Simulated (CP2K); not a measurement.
Consider furfural at its PBE geometry (Å).

```xyz
11

O    -2.7295    1.0287    0.3281
C    -2.0676    0.0131    0.1151
C    -0.6179   -0.0022    0.0352
C     0.3565    0.9666    0.1512
C     1.6060    0.3169   -0.0326
C     1.3224   -1.0102   -0.2488
O    -0.0201   -1.2308   -0.2138
H    -2.5510   -0.9812   -0.0334
H     0.1700    2.0168    0.3449
H     2.5932    0.7646   -0.0099
H     1.9382   -1.8824   -0.4360
```

Method: CP2K XAS_TDP, all-electron GAPW, PBEh(45%), aug-cc-pVDZ, TDA, GW2X-corrected core level, no relativity.

Q: Where do the C K-edge lines lie, and how strong are they?

Leading lines: C2 288.19 eV, C3 287.87 eV, C4 286.90 eV, C5 288.04 eV and C6 288.09 eV. The leading line of an atom is its first one with 35 % of the strongest within 2.5 eV of its lowest line over the strength cut. Core ionisation energies at this level: C4 292.74, C5 292.62, C6 294.01, C2 295.34 and C3 293.47 eV.

The first six lines of each atom with a strength over 0.0015:

```
                     atom  energy (eV)  states  strength, one atom  above the computed threshold
C2 (bonded to C, O and H)       288.19       1              0.0584                              
                                293.47       2              0.0246                              
                                294.29       1              0.0025                              
                                295.00       1              0.0031                              
                                295.35       1              0.0067                           yes
                                295.98       1              0.0055                           yes
 C3 (bonded to 2 C and O)       287.87       1              0.0253                              
                                290.66       1              0.0285                              
                                291.78       1              0.0253                              
                                292.16       1              0.0146                              
                                292.22       1              0.0073                              
                                292.60       1              0.0032                              
 C4 (bonded to 2 C and H)       286.90       1              0.0444                              
                                290.42       1              0.0056                              
                                290.89       1              0.0081                              
                                291.69       1              0.0044                              
                                292.00       1              0.0039                              
                                292.27       1              0.0033                              
 C5 (bonded to 2 C and H)       288.04       1              0.0369                              
                                288.73       1              0.0161                              
                                290.50       1              0.0106                              
                                291.61       1              0.0022                              
                                292.03       1              0.0028                              
                                292.20       1              0.0035                              
C6 (bonded to C, O and H)       288.09       1              0.0514                              
                                291.42       1              0.0059                              
                                291.79       1              0.0166                              
                                292.56       1              0.0136                              
                                292.92       1              0.0026                              
                                293.39       1              0.0088
```

Lines are vertical, at one geometry, with no vibrational structure. GW2X ionisation energies and lines can be off by 1 to 2 eV either way, and a good line position may hide errors that cancel. These values hold no scalar relativity, about 0.1 eV for C 1s. Rydberg lines, and the discretised continuum above threshold, depend on the basis and the box.

The run (CP2K, core-level spectrum, PBEh(45%), all-electron, C5H4O2, 11 atoms, basis aug-cc-pVDZ) took 23 s on 4 threads of Arm Neoverse V2, shared host.

[Banner, clock and machine lines of the logs are left out without a mark of their own.]

[Logs are printed without paths, hosts, clocks, repeated set-up lines and the standing remarks that a program may print on its own settings, such as how far it seeks lower states.]

[Hosts, paths, dates, database ids (printed as entryN), source tags and the programs' standing remarks are cut or masked in the printed files.]
